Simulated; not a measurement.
Entries from a set of simulations; values are calculated unless marked as measured.

```xyz
10
Lattice="3.840 0.000 0.000 0.000 3.840 0.000 0.000 0.000 24.557" Properties=species:S:1:pos:R:3 subject="Simulated STM of Co monolayer on Ir(100), started ferromagnetic" method="plane-wave DFT, PBE, built-in PAW; Tersoff-Hamann images (and 1 further level or step)" program="unnamed code" settings_of_one_run="cutoff 420 eV, 16×16×1 k-mesh, Fermi-Dirac occupations, smearing width 0.05 eV, collinear spin, surface Co monolayer on Ir(100), started ferromagnetic, biases (-0.1, -0.5, -1, 0.1, 0.5, 1) V, heights (2.5, 4) Å, starting moments 0 0 0 0 0 0 0 0 3 3 μB" cost="4 runs, 6.3 min in all on 4 threads of Intel Xeon Platinum 8488C (Sapphire Rapids), shared host (the runs of this entry)" notes="The run is spin-polarised, with a total moment of 4.12 μB a cell (absolute 4.79). The program’s warnings: xc potential rough in thin density. Windows of 0.1 eV or less hold few states of the mesh, so their images are sensitive to sampling. The in-plane cell was held at the value typed in, not relaxed. Spin-orbit coupling is left out, which matters for the bands of elements this heavy." work_function="4.37 eV" filled_states_sample_bias_minus_0p1_v_setpoint_the_mean_density_at_2p5_a="corrugation 0.17 Å, highest over Co" filled_states_sample_bias_minus_0p1_v_setpoint_the_mean_density_at_4_a="corrugation 0.023 Å, highest over Co" filled_states_sample_bias_minus_0p5_v_setpoint_the_mean_density_at_2p5_a="corrugation 0.045 Å, highest 0.9 Å off the nearest upper atom (Co)" filled_states_sample_bias_minus_0p5_v_setpoint_the_mean_density_at_4_a="corrugation 0.0040 Å, too flat to name a site" filled_states_sample_bias_minus_1_v_setpoint_the_mean_density_at_2p5_a="corrugation 0.035 Å, highest 1.4 Å off the nearest upper atom (Co)" filled_states_sample_bias_minus_1_v_setpoint_the_mean_density_at_4_a="corrugation 0.011 Å, highest over Ir" empty_states_sample_bias_plus_0p1_v_setpoint_the_mean_density_at_2p5_a="corrugation 0.27 Å, highest over Co" empty_states_sample_bias_plus_0p1_v_setpoint_the_mean_density_at_4_a="corrugation 0.046 Å, highest over Co" empty_states_sample_bias_plus_0p5_v_setpoint_the_mean_density_at_2p5_a="corrugation 0.25 Å, highest over Co" empty_states_sample_bias_plus_0p5_v_setpoint_the_mean_density_at_4_a="corrugation 0.047 Å, highest over Co" empty_states_sample_bias_plus_1_v_setpoint_the_mean_density_at_2p5_a="corrugation 0.25 Å, highest over Co" empty_states_sample_bias_plus_1_v_setpoint_the_mean_density_at_4_a="corrugation 0.046 Å, highest over Co"
Ir    0.000    0.000    8.500
Ir    1.920    1.920    8.500
Ir    0.000    1.920   10.420
Ir    1.920    0.000   10.420
Ir    0.000    0.000   12.362
Ir    1.920    1.920   12.362
Ir    0.000    1.920   14.338
Ir    1.920    0.000   14.338
Co    0.000    0.000   15.992
Co    1.920    1.920   15.992
```

[Logs are printed without paths, hosts, clocks, repeated set-up lines and the standing remarks that a program may print on its own settings, such as how far it seeks lower states.]

[Hosts, paths, dates, database ids (printed as entryN), source tags and the programs' standing remarks are cut or masked in the printed files.]
